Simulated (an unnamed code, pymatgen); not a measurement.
# Powder indexing, worked

Radiation: Cu Kα1 X-rays, λ = 1.54056 Å. One phase. It contains Ag, O and Li.

The pattern is calculated, not measured: kinematic powder X-ray diffraction, neutral independent atoms without anomalous dispersion, Lorentz-polarisation factor of an unpolarised beam without monochromator (pymatgen; no thermal factor). Listed are the 25 strongest lines between 5° and 65°, the first 20.

```csv
2θ (°),d (Å),I
15.987,5.5390,100.0
29.030,3.0733,31.4
30.104,2.9661,45.5
32.297,2.7695,11.7
33.518,2.6713,22.6
35.929,2.4975,31.3
36.268,2.4748,10.9
38.711,2.3241,40.3
38.875,2.3147,12.4
44.893,2.0174,25.8
48.640,1.8704,6.9
49.315,1.8463,10.2
49.491,1.8402,20.1
52.080,1.7546,3.0
53.991,1.6969,5.0
54.378,1.6858,15.1
58.011,1.5886,9.0
58.826,1.5685,5.8
58.934,1.5659,7.1
60.026,1.5400,9.4
```

Q: What are the crystal system, the lattice parameters and the possible space groups?

A cell with monoclinic axes accounts for every line: 1/d² = h²a*² + k²b*² + l²c*² + 2hl a*c* cos β*. Least squares over the listed lines gives a*² = 0.026468, b*² = 0.113666, c*² = 0.032594 and 2a*c* cos β* = 0.012401 Å⁻².

| 2θ (°) | 1/d² obs | hkl | 1/d² calc |
| --- | --- | --- | --- |
| 15.987 | 0.03259 | 001 | 0.03259 |
| 29.030 | 0.10587 | 200 | 0.10587 |
| 30.104 | 0.11367 | 2 0 -1 | 0.11366 |
| 32.297 | 0.13037 | 002 | 0.13037 |
| 33.518 | 0.14013 | 110 | 0.14013 |
| 35.929 | 0.16033 | 1 1 -1 | 0.16033 |
| 36.268 | 0.16327 | 201 | 0.16327 |
| 38.711 | 0.18513 | 111 | 0.18513 |
| 38.875 | 0.18664 | 2 0 -2 | 0.18664 |
| 44.893 | 0.24571 | 1 1 -2 | 0.24571 |
| 48.640 | 0.28585 | 202 | 0.28585 |
| 49.315 | 0.29334 | 003 | 0.29334 |
| 49.491 | 0.29531 | 112 | 0.29531 |
| 52.080 | 0.32481 | 2 0 -3 | 0.32481 |
| 53.991 | 0.34727 | 3 1 -1 | 0.34727 |
| 54.378 | 0.35188 | 310 | 0.35188 |
| 58.011 | 0.39627 | 1 1 -3 | 0.39627 |
| 58.826 | 0.40649 | 4 0 -1 | 0.40648 |
| 58.934 | 0.40785 | 3 1 -2 | 0.40785 |
| 60.026 | 0.42168 | 311 | 0.42168 |

Cell: a = 6.2883 Å, b = 2.9661 Å, c = 5.6667 Å, β = 102.19°; volume 103.3 Å³. Other choices of a and c in the same plane describe the same lattice.

All indices obey h+k=2n, so the lattice is C-centred (C). The space group sets no further condition on zones or rows. Absences alone leave C2, Cm and C2/m; intensities must choose among them.

The lines alone don't give the cell's content. In the model, 2 formula units of Li2AgO2 fill the cell, 10.3 Å³ a site, density 4.94 g/cm³.

Structure used (Li2AgO2, C2/m (no. 12)):

| site | atom | x | y | z |
| --- | --- | --- | --- | --- |
| 2b | Ag | 0 | 1/2 | 0 |
| 4i | O | 0.8884 | 0 | 0.7213 |
| 4i | Li | 0.8285 | 0 | 0.3624 |

The structure is made up (other elements in a known structure type) and was relaxed with DFT (PBEsol) in that symmetry; it need not be stable.

Measured cost of the runs behind these results (Li2AgO2), all on 4 threads of Arm Neoverse V2, shared host:

| program | run | level | atoms | k-mesh | cutoff | wall time |
| --- | --- | --- | --- | --- | --- | --- |
| pymatgen | X-ray powder pattern | – | – | – | – | 1.2 s |
| unnamed code | cell relaxation | PBEsol | 5 | 10×10×5 | 420 eV | 20 s |

[Logs are printed without paths, hosts, clocks, repeated set-up lines and the standing remarks that a program may print on its own settings, such as how far it seeks lower states.]

[A formula made up here can match a known compound.]
